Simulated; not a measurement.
## A low-energy model for TcCl2 (1T sheet): bands, U and J

Aim: U, U′ and J for the Tc t2g shell of TcCl2 (1T sheet).

Program: an electronic-structure code. Level of theory: non-magnetic PBEsol, then constrained RPA, plane waves, PAW. Results are calculated unless marked as measured.

### 1. The structure

The cell holds 3 atoms: 1 Tc and 2 Cl. Its edges and angles: a = 3.234 Å, b = 3.234 Å, c = 30.112 Å, α = 90.0°, β = 90.0°, γ = 120.0°. Vacuum lies along c.

The structure was relaxed with PBEsol. The structure was generated from a model, not taken from a measurement. At the settings of the band run the largest force is still 0.11 eV/Å. The runs that relaxed it are not among those shown. The program's search for lower electronic states was switched off, so nothing shows that the state found is the lowest. The default PAW set here is soft_2. Its files were made with PBE. The Coulomb interaction is cut off across the vacuum.

### 2. PBEsol bands and orbital weights

This step: DFT, PBEsol, plane waves, PAW.

input.yaml

```yaml
crystal:
  lattice:
    - [0.0, 2.28695638, 2.28695638]
    - [2.28695638, -2.28695638, 0.0]
    - [17.38503569, 17.38503569, -17.38503569]
  atoms:
    - { symbol: Tc, position: [0.0, 0.0, 0.3180797022] }
    - { symbol: Cl, position: [0.3333333333, 0.6666666667, 0.3689286205] }
    - { symbol: Cl, position: [0.6666666667, 0.3333333333, 0.2672307839] }
  periodic: [true, true, false]
kpoints:
  mp_grid: { grid: [9, 9, 1] }
  band_path:
    path:
      - [0.0, 0.0, 0.0]
      - [0.5, 0.0, 0.0]
      - [0.33333333, 0.33333333, 0.0]
      - [0.0, 0.0, 0.0]
    npoints: 10
hamiltonian:
  xc: pbesol
scf:
  occupations: { method: gaussian, width: 0.08 }
  n_extra_bands: 19
  max_iter: 150
  lower_state_search: "off"
output:
  eigenvalues: true
  forces: true
  stress: true
  fatbands: true
  write_density: true
  write_potential: true
  elf: true
  volumetric_format: npy
```

The run is started by

```console
dft run input.yaml --threads 8 --pin off --max-ram 14745MiB --backend cpu --events-out ev --progress --plain --runs-dir out
```

Numbers of over 12 decimals in the logs are rounded to 6 here.

The program printed:

```text
scf.n_extra_bands = 19 over 15 filled bands (N_el = 29.0): the run solves 34 bands
Engine: dft, aarch64-unknown-linux-gnu
Pseudopotentials: kind: paw
Pseudopotential: Tc, paw, valence charge 15, recommended cutoff 500 eV (normal), Tc.paw
Pseudopotential: Cl, paw, valence charge 7, recommended cutoff 420 eV (normal), Cl.paw
Functional definition: PBEsol
  exchange = pbesol_x
  correlation = pbesol_c
Crystal: 3 atoms, lattice volume = 272.780 Å³
Basis set: ecut = 500 eV, 6859 PW (Γ), exchange–correlation on 48×48×450 points (8 copies of the dense FFT grid, shifted against one another)
Bands: 34, of which v1, the nominal top of the filled ones, is band 15 counted from 1 (14 counted from 0)
Symmetry: 12 space group operations
Space group: P-3m1 (ITA 164), of the structure as read, at distance tolerance 6.5e-5 Å
k-points: 12 of 81
Non-local potential: Tc, projectors of the file, l = 0: 3, l = 1: 3, l = 2: 2, l = 3: 2
Non-local potential: Cl, projectors of the file, l = 0: 2, l = 1: 2, l = 2: 2
PAW form: soft (Blöchl's): semilocal exchange-correlation on the pseudo side does not see the compensation charge
PAW frozen core: Tc, regenerated for the run's functional, and the local potential with it (the file was generated under x = pbe(κ = 0.804, μ = 0.219515), c = pbe(β = 0.066725))
PAW frozen core: Cl, regenerated for the run's functional, and the local potential with it (the file was generated under x = pbe(κ = 0.804, μ = 0.219515), c = pbe(β = 0.066725))
PAW one-centre angular grid: Tc, 590 points (default); XC on 64 Gauss nodes
PAW one-centre angular grid: Cl, 110 points (default); XC on 64 Gauss nodes
Initial density: superposition of atomic densities (neutral atoms: chi_scale 0, normalization atom)
Initial wavefunctions: pseudopotential atomic-orbital guess
Functional: x = pbesol(κ = 0.804, μ = 0.123457), c = pbesol(β = 0.046)
SCF iter   1: F=—  HF=-7460.734343 eV  |F-HF|=—  |Δ(HF+E_count)|=         —  Δρ=3.09e-2  dr2=4.08e0  ethr=3.10e-3  ⟨swp⟩=11.9  Hψ=3358  notcnv=0  defer=93
preconditioner: auto → LDOS  [insulator: Δε(μ)=0.163 eV  Ē_g=15.473 eV  σ=0.080 eV  W_gap=0.81  n_scr=16 (ndim 8)  ℏωp=10.3 eV  f_vac=0.774  D(μ)=1.66/eV (n_scr^D=10)  ε∞_Penn≈1.4  β→1.0]
SCF iter   2: F=—  HF=-7460.929941 eV  |F-HF|=—  |Δ(HF+E_count)|=   1.96e-1  Δρ=2.49e-2  dr2=5.36e0  ethr=3.10e-3  ⟨swp⟩=4.4  Hψ=881  notcnv=0  defer=157
SCF iter   3: F=—  HF=-7459.943511 eV  |F-HF|=—  |Δ(HF+E_count)|=   9.86e-1  Δρ=6.58e-3  dr2=4.38e-2  ethr=3.10e-3  ⟨swp⟩=3.2  Hψ=771  notcnv=0  defer=143
SCF iter   4: F=—  HF=-7459.940531 eV  |F-HF|=—  |Δ(HF+E_count)|=   2.98e-3  Δρ=1.68e-3  dr2=7.14e-3  ethr=1.51e-4  ⟨swp⟩=3.0  Hψ=779  notcnv=0  defer=150
SCF iter   5: F=—  HF=-7459.938990 eV  |F-HF|=—  |Δ(HF+E_count)|=   1.54e-3  Δρ=4.71e-4  dr2=4.26e-4  ethr=2.46e-5  ⟨swp⟩=3.3  Hψ=600  notcnv=0  defer=150
SCF iter   6: F=—  HF=-7459.939068 eV  |F-HF|=—  |Δ(HF+E_count)|=   7.88e-5  Δρ=1.75e-4  dr2=9.47e-5  ethr=1.47e-6  ⟨swp⟩=3.3  Hψ=554  notcnv=0  defer=150
SCF iter   7: F=—  HF=-7459.939087 eV  |F-HF|=—  |Δ(HF+E_count)|=   1.86e-5  Δρ=6.67e-5  dr2=1.70e-5  ethr=3.27e-7  ⟨swp⟩=2.2  Hψ=471  notcnv=0  defer=150
SCF iter   8: F=—  HF=-7459.939092 eV  |F-HF|=—  |Δ(HF+E_count)|=   5.35e-6  Δρ=2.02e-5  dr2=1.25e-6  ethr=5.87e-8  ⟨swp⟩=3.0  Hψ=433  notcnv=0  defer=150
SCF iter   9: F=-7459.939093 eV  HF=-7459.939093 eV  |F-HF|=2.53e-8  |Δ(HF+E_count)|=   7.62e-7  Δρ=2.85e-6  dr2=1.87e-8  ethr=3.45e-10  ⟨swp⟩=29.2  Hψ=5822  notcnv=0
SCF 1 converged in 9 iterations: F = -7459.939093 eV  dr2 = 1.87e-8
  greatest PAW one-centre occupation: 0.989 electrons in one spin orbital (limit 2), on the Tc atom at site 0 (counted from 0), in its partial waves of l = 0
NSCF: frozen V_eff on 31 k-points
WARN: The input density's exchange-correlation potential varies sharply where the density is thin. Do not read a vacuum level from v_tot or v_xc, or from such a field of the output density. On a cell that repeats whose density bears no net charge and no dipole along the vacuum's axis use v_es (v_loc + v_h of the components); under efield.dipole_correction with no amplitude use v_es + v_field, which holds any external [...]
SCF converged after 9 iterations
Free energy (F): -7459.939093 eV
Harris-Foulkes:  -7459.939093 eV  (|F-HF|=2.53e-8)
Internal energy: -7459.928564 eV  (E = F + TS)
E sigma→0 (E₀):  -7459.933828 eV
Entropy (-TS):   -0.010529 eV (-3.510 meV/atom)
Fermi energy:    -3.769974 eV
--- Per-component energies (eV) ---
  E_band       = -636.976492
  E_kinetic    = 950.538680
  E_local      = -53911.116661  (includes V_loc(G=0)·N_el)
  E_nonlocal   = 347.079237
  E_hartree    = 26314.621610
  E_xc         = -449.275234
  E_vxc        = -536.152707  (∫ρ·V_xc dr)
  E_paw        = -4503.561634  (= ΣΔE_a)
  E_vpaw       = -116.579764  (= ΣTr[D̂ρ^β])
  E_aug_tail   = 0.000061  (compensation charges beyond the density's cutoff)
  E_ewald      = 23791.401668
  E_core_change = 0.383709  (= ΣΔE_core)
  E_smearing   = -0.010529  (= −TS)
  E_closure    = 0.000000  (closes the sum)
  Σ components = -7459.939093   (vs F -7459.939093, Δ=0.00e0)
--- Forces (eV/Å), atoms counted from 1 ---
  atom   1  Tc     0.00000000     0.00000000    -0.00000000
  atom   2  Cl    -0.06612663    -0.06612663     0.06612663
  atom   3  Cl     0.06612663     0.06612663    -0.06612663
  max |Σ_I F_I| component: 1.39e-17 eV/Å
--- 2D stress c σ (N/m, compression-positive) ---
        0.359010      -0.179505       0.179505
       -0.179505       0.359010       0.179505
        0.179505       0.179505       0.359010
  P = ½ c Tr σ = 0.5385 N/m
--- Band table (eV; the first three rows and the last of 12) ---
  k-point 0: bands = [... 11 lower, -7.7529, -5.8700, -5.5602, -5.5602, -3.1796, -3.1796, -0.9822 (-0.9823°), -0.3997 (-0.4038°), ... 15 higher]
  k-point 1: bands = [... 11 lower, -8.0301, -5.8583, -5.3632, -5.2408, -3.4078, -3.1777, -0.5740 (-0.5743°), -0.1425 (-0.1471°), ... 15 higher]
  k-point 2: bands = [... 11 lower, -8.4444, -6.1778, -4.8563, -4.6698, -3.3648, -3.0948, 0.2783 (0.2775°), 0.5533 (0.5492°), ... 15 higher]
  k-point 11: bands = [... 11 lower, -10.1164, -4.6123, -4.6123, -4.4375, -2.5807, -2.5807, 1.8018, 3.0348, ... 15 higher]
  ° read free of the cell's end (the report's vacuum.weakly_bound_levels)
```

Run time: 5.3 s. Hardware: 8 threads of Arm Neoverse V2, shared host; peak memory 0.87 GiB; 38 s of CPU time.

Electronic bands along the path, in eV, zero at the Fermi level:

```csv
point,band 12,band 13,band 14,band 15,band 16,band 17,band 18,band 19
Γ,-3.98,-2.10,-1.79,-1.79,0.59,0.59,2.79,3.37
halfway,-4.75,-2.51,-0.94,-0.76,0.53,0.72,4.29,4.55
M,-4.93,-3.11,0.04,0.26,1.00,1.97,3.88,4.49
halfway,-5.76,-2.18,-0.24,-0.02,0.74,1.80,5.02,5.15
K,-6.35,-0.84,-0.84,-0.67,1.19,1.19,5.57,6.80
halfway,-5.14,-1.88,-1.60,-0.23,0.38,0.99,4.70,4.91
Γ,-3.98,-2.10,-1.79,-1.79,0.59,0.59,2.79,3.37
```

Of the projections kept (Tc 4d, Cl 3p), the largest for each band there; the rest of the weight can lie on other orbitals:

```csv
point,band 12,band 13,band 14,band 15,band 16,band 17,band 18,band 19
Γ,Cl 3p 0.99,Tc 4d 0.79,Tc 4d 0.97,Tc 4d 0.97,Tc 4d 0.58,Tc 4d 0.58,Cl 3p 0.06,-
M,Cl 3p 0.98,Tc 4d 0.86,Tc 4d 1.00,Tc 4d 0.87,Tc 4d 0.64,Tc 4d 0.64,Cl 3p 0.01,Cl 3p 0.07
K,Cl 3p 0.98,Tc 4d 0.81,Tc 4d 0.81,Tc 4d 0.89,Tc 4d 0.66,Tc 4d 0.66,Cl 3p 0.09,Tc 4d 0.04
Γ,Cl 3p 0.99,Tc 4d 0.79,Tc 4d 0.97,Tc 4d 0.97,Tc 4d 0.58,Tc 4d 0.58,Cl 3p 0.06,-
```

Valence density in the ca plane at fractional y = 0.333, with atoms of Cl within 0.2 Å of it. It is the smooth field of the valence electrons, not physical close to the nuclei.

Ten even steps from '0' (0.0 e/Å³) to '9' (1.6 e/Å³), each cell a mean:
```
00000000000000000135753211111100000000000000
00000000000000000279895210000000000000000000
00000000000000000397396210000000000000000000
00000000000000000279994210000000000000000000
00000000000000000125642221111100000000000000
00000000000000000001112343233210000000000000
00000000000000000000012453334310000000000000
00000000000000000001122343223210000000000000
```
Columns run along c (16.0 Å, from fractional 0.03 to 0.56 of the cell), rows up along a (3.2 Å). Atoms in or near the plane, at fractional coordinates: Cl at (0.27, 0.67).

ELF in the ca plane at fractional y = 0.333, with atoms of Cl within 0.2 Å of it. It is the smooth field of the valence electrons, not physical close to the nuclei.

Ten even steps from '0' (0.00) to '9' (0.89), each cell a mean:
```
00000000000000025799985222234431000000000000
00000000000000147998788411100000000000000000
00000000000000148997478411000000000000000000
00000000000000147998787311111100000000000000
00000000000000024789984222234432100000000000
00000000000000001234432332268875210000000000
00000000000000000000112541279986310000000000
00000000000000001245542332268875200000000000
```
Columns run along c (16.0 Å, from fractional 0.03 to 0.56 of the cell), rows up along a (3.2 Å). Atoms in or near the plane, at fractional coordinates: Cl at (0.27, 0.67).

### 3. Constrained RPA: Tc t2g, bands v3 to v1, 6×6×1 mesh, medium accuracy

Constrained RPA screens the interaction with every transition except those inside the target bands, which a later many-body model would treat itself.

This step: constrained RPA on PBEsol, plane waves, PAW.

input.yaml, the sections that differ from step 2:

```yaml
kpoints:
  mp_grid: { grid: [9, 9, 1] }
output:
  crpa:
    kmesh: [6, 6, 1]
    target_bands: [v3, v1]
    projections: [{ species: Tc, l: d, shell: 4, orbitals: [dxz, dyz, dxy] }]
  local_orbitals:
    kmesh: [12, 12, 1]
    orbitals: [{ species: Tc, l: d, shell: 4, orbitals: [dxz, dyz, dxy] }]
    window: { bands: [v3, v1] }
    seedname: lo
# crystal, hamiltonian, scf: as in step 2
```

The program printed:

```text
[...]
Crystal: 3 atoms, lattice volume = 272.780 Å³
Basis set: ecut = 500 eV, 6859 PW (Γ)
Bands: 34, of which v1, the nominal top of the filled ones, is band 15 counted from 1 (14 counted from 0)
Symmetry: 12 space group operations
[...]
k-points: 12 of 81
[...]
SCF iter   1: F=—  HF=-7460.734324 eV  |F-HF|=—  |Δ(HF+E_count)|=         —  Δρ=3.09e-2  dr2=4.08e0  ethr=3.10e-3  ⟨swp⟩=11.9  Hψ=3358  notcnv=0  defer=93
[...]
SCF iter   9: F=-7459.939084 eV  HF=-7459.939084 eV  |F-HF|=1.16e-8  |Δ(HF+E_count)|=   8.86e-7  Δρ=2.78e-6  dr2=1.93e-8  ethr=3.45e-10  ⟨swp⟩=18.3  Hψ=4096  notcnv=0
SCF 1 converged in 9 iterations: F = -7459.939084 eV  dr2 = 1.93e-8
[...]
NSCF: frozen V_eff on 22 k-points
[...]
cRPA screening: q 1/36
cRPA screening: q 2/36
cRPA screening: q 8/36 (q-point 3)
cRPA screening: q 14/36 (q-point 4)
cRPA screening: q 17/36 (q-point 8)
cRPA screening: q 23/36 (q-point 9)
cRPA screening: q 35/36 (q-point 15)
SCF converged after 9 iterations
Free energy (F): -7459.939084 eV
[...]
Internal energy: -7459.928555 eV  (E = F + TS)
E sigma→0 (E₀):  -7459.933819 eV
Entropy (-TS):   -0.010529 eV (-3.510 meV/atom)
Fermi energy:    -3.769893 eV
[...]
--- Band table (eV; the first three rows and the last of 12) ---
  k-point 0: bands = [... 11 lower, -7.7528, -5.8699, -5.5601, -5.5601, -3.1795, -3.1795, -0.9811, -0.3988, ... 15 higher]
  k-point 1: bands = [... 11 lower, -8.0301, -5.8582, -5.3631, -5.2407, -3.4077, -3.1776, -0.5727, -0.1418, ... 15 higher]
  k-point 2: bands = [... 11 lower, -8.4443, -6.1778, -4.8562, -4.6697, -3.3647, -3.0947, 0.2797, 0.5541, ... 15 higher]
  k-point 11: bands = [... 11 lower, -10.1163, -4.6122, -4.6122, -4.4374, -2.5806, -2.5806, 1.8019, 3.0350, ... 15 higher]
  the weakly bound empty levels are not read free of the cell's end (no_gap_told)
--- cRPA (band scheme, projected local orbitals): target bands 13..15 (1-based), 3 Wannier function(s), 6×6×1 mesh, 30 bands' worth read of 35 solved, ecut_chi 136.0 eV, v(q+G=0) probe_charge, pair densities all_electron ---
  χ-basis size per q: N_G = 939..1011
  window electrons = 5.0000, filled by tetrahedron_uncorrected; constrained ε̄⁻¹(q = 0, 0) head = 0.604690; min gauge Gram eig = 0.7302
  Kanamori averages over each shell's own Wannier functions (sites counted from 0, functions from 1):
    Site 0, 4D, 3 of 5 d orbitals (Wannier functions 1, 2, 3; wannier90's mr 2, 3, 5):
      screened: U = 3.3173 eV, U' = 2.6508 eV, J = 0.3084 eV
      screened, to within: U = 1.1e-2 eV, U' = 1.1e-2 eV, J = 9.2e-4 eV
      bare: V = 12.1891 eV, V' = 11.2365 eV, J = 0.4494 eV
  Hermiticity witness max|P − P†| over intra, direct and exchange elements: 7.11e-15 eV (screened), 1.83e-17 eV (bare)
  Reality witness max|Im| over intra, direct and exchange elements: 3.92e-17 eV (screened), 1.49e-17 eV (bare)
```

The job ended after 54 s (8 threads; peak memory 2.6 GiB).

Numbers from this step:

```
U                                                 : 3.317 eV
U prime (inter-orbital)                           : 2.651 eV
J                                                 : 0.3084 eV
bare V                                            : 12.19 eV
bare J                                            : 0.4494 eV
stated bound on U                                 : 0.01046 eV
U over bare V                                     : 0.2722
electrons in the window                           : 5.000
head of the constrained inverse dielectric matrix : 0.6047
least eigenvalue of the projection's overlap      : 0.7302
target functions                                  : 3
bands in the sums                                 : 30
r.m.s. miss of the model bands                    : 0.001170 eV
width of the target bands                         : 3.369 eV
weight of the projected orbitals in the window    : 0.8594
```

On the Tc t2g shell, screening brings the on-site interaction from 12.2 eV down to U = 3.32 eV.

Kanamori averages over each shell's functions. Crpa shells, by row:

```csv
site,element,shell,orbitals,U (eV),U' (eV),J (eV),bare V (eV),bare V' (eV),bare J (eV),bound on U (eV)
1,Tc,4D,3,3.317,2.651,0.3084,12.19,11.24,0.4494,0.01046
```

Density-density elements U_iijj, eV. U matrix, by row:

```csv
orbital,Tc1 dxz,Tc1 dyz,Tc1 dxy
Tc1 dxz,3.317,2.651,2.651
Tc1 dyz,2.651,3.317,2.651
Tc1 dxy,2.651,2.651,3.317
```

Exchange elements U_ijji, eV. J matrix, by row:

```csv
orbital,Tc1 dxz,Tc1 dyz,Tc1 dxy
Tc1 dxz,-,0.308,0.308
Tc1 dyz,0.308,-,0.308
Tc1 dxy,0.308,0.308,-
```

Projected local orbitals of the target window. Electronic bands along the path, in eV, zero at the Fermi level; # counts the bands kept:

```csv
point,#1,#2,#3
Γ,-2.10,-1.79,-1.79
halfway,-2.51,-0.94,-0.76
M,-3.11,0.04,0.26
halfway,-2.18,-0.24,-0.02
K,-0.84,-0.84,-0.67
halfway,-1.88,-1.60,-0.23
Γ,-2.10,-1.79,-1.79
```

The same for Kohn-Sham, solved directly:

```csv
point,#1,#2,#3
Γ,-2.10,-1.79,-1.79
M,-3.11,0.04,0.26
K,-0.84,-0.84,-0.67
Γ,-2.10,-1.79,-1.79
```

The first set of electronic bands as a text plot (rows in eV):

```
    0.2 |                 ********             ***
    0.1 |                 ******  **         **   **
   -0.1 |               **      *** *
   -0.2 |                          * *     **       **
   -0.4 |             **            * **
   -0.5 |           **               *  *
   -0.7 |           **                *****           ***
   -0.8 |         **                     **
   -0.9 |         **
   -1.1 |       **                      *  **            **
   -1.2 |     ****                           **
   -1.4 |                             **     **            **
   -1.5 |   ****                               *****
   -1.6 |   **                       *              ************
   -1.8 |***                                      **         ****
   -1.9 |                           *               *****
   -2.1 |*****                                           ********
   -2.2 |     **                   *
   -2.3 |       **
   -2.5 |         **              *
   -2.6 |                       **
   -2.8 |           **
   -2.9 |             **       *
   -3.0 |               *******
         Γ                   M           K                      Γ
```

Onsite levels, by row:

```csv
orbital,level less Fermi level (eV)
Tc1 dxz,-1.136
Tc1 dyz,-1.136
Tc1 dxy,-1.136
```

Largest distinct elements between sites. Hoppings, by row:

```csv
from,to,cell,distance (Å),t (eV)
Tc1 dxz,Tc1 dxz,-1 -1 0,3.234,-0.6395
Tc1 dxy,Tc1 dxy,-1 -1 0,3.234,0.1423
Tc1 dxy,Tc1 dxz,1 1 0,3.234,0.0313
Tc1 dxz,Tc1 dxz,-3 -3 0,9.703,-0.0268
Tc1 dxy,Tc1 dyz,2 2 0,6.468,0.0118
Tc1 dxy,Tc1 dxy,2 1 0,5.602,0.0116
Tc1 dxy,Tc1 dyz,1 3 0,8.557,-0.009
Tc1 dxz,Tc1 dxy,2 1 0,5.602,-0.0087
Tc1 dxz,Tc1 dxz,2 2 0,6.468,-0.006
Tc1 dxy,Tc1 dxz,1 3 0,8.557,0.0058
Tc1 dxy,Tc1 dxy,0 4 0,12.94,-0.0055
Tc1 dxy,Tc1 dxy,-1 -2 0,5.602,0.0048
```

(Continued in part 2 of 3.)

[Paths, hosts, dates, memory and timing lines, banners, echoed tables and standing remarks are left out of the program output.]

[Logs are printed without paths, hosts, clocks, repeated set-up lines and the standing remarks that a program may print on its own settings, such as how far it seeks lower states.]

[Runs of the session that timed out or met a known fault of the program may be left out.]

[Hosts, paths, dates, database ids (printed as entryN), source tags and the programs' standing remarks are cut or masked in the printed files.]
